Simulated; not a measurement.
# BaSrAl8 (Ba on 50 % of the Sr sites, one arrangement): which shell does photoemission see at 21.2 and 60 eV? (PBE)

The valence band of BaSrAl8 (Ba on 50 % of the Sr sites, one arrangement) mixes several shells. Work out by hand which one leads the spectrum's area at each photon energy.

Filled states come from the projected DOS of the program (PBE, plane waves); cross sections σ and asymmetry parameters β are those of free atoms in a Dirac–Hartree–Slater calculation. A shell's area is states × σ × angular factor, which is 1 − β·P₂(cos θ)/2 for unpolarised light, with θ = 54.7° from the beam and P₂ = 0.001. A star marks states left over by the projection.

**At 21.2 eV** (states counted from 11.2 eV below the zero; other shells add 0.11 to the products' sum of 8.85):

```
 shell  filled states a cell  cross section (Mb an electron)      β  angular factor  product  share by hand (%)  share in the simulated spectrum (%)
 Al 3s                 15.05                           0.153   2.00            1.00      2.3                 26                                   26
 Al 3p                 37.16                          0.0697  -0.25            1.00     2.59                 29                                   29
 Ba 5p                  0.00                               0   0.00            1.00        0                  0                                    0
 Sr 4p                  0.00                               0   0.00            1.00        0                  0                                    0
Sr 4d*                  1.54                             2.5   0.74            1.00     3.84                 43                                   43
```

**At 60 eV** (states counted from 29.4 eV below the zero; other shells add 0.29 to the products' sum of 8.14):

```
 shell  filled states a cell  cross section (Mb an electron)     β  angular factor  product  share by hand (%)  share in the simulated spectrum (%)
 Al 3s                 15.24                           0.107  2.00            1.00     1.62                 20                                   20
 Al 3p                 38.47                          0.0838  1.35            1.00     3.22                 40                                   40
 Ba 5p                 11.10                           0.129  0.61            1.00     1.43                 18                                   18
 Sr 4p                 11.71                           0.132  0.72            1.00     1.55                 19                                   19
Sr 4d*                  1.54                          0.0169  1.66            1.00    0.026                  0                                    0
```

Sr 4d* leads at 21.2 eV and Al 3p at 60 eV. Between the two energies σ of Sr 4d* changes by a factor 0.0068 and that of Al 3p by 1.2, so their ratio moves 178-fold in favour of the second. The simulated spectrum uses the same rule on the energy-resolved DOS, so the two share columns agree within a few points.

Only crystals where the two columns agree within 4 points and the lead is clear are worked in this form. Free-atom cross sections ignore the solid's final states, no escape depth or background enters, and the count of states a shell hangs on the projection.

Measured cost of the runs behind these results (PBE, BaSrAl8, 20 atoms, k-mesh 6×6×6, cutoff 420 eV), all on 4 threads of Arm Neoverse V2, shared host:

| run | wall time |
| --- | --- |
| relaxation of atoms | 50 s |
| SCF, states at listed k-points, fields at the nuclei and DOS | 43 s |

[Logs are printed without paths, hosts, clocks, repeated set-up lines and the standing remarks that a program may print on its own settings, such as how far it seeks lower states.]
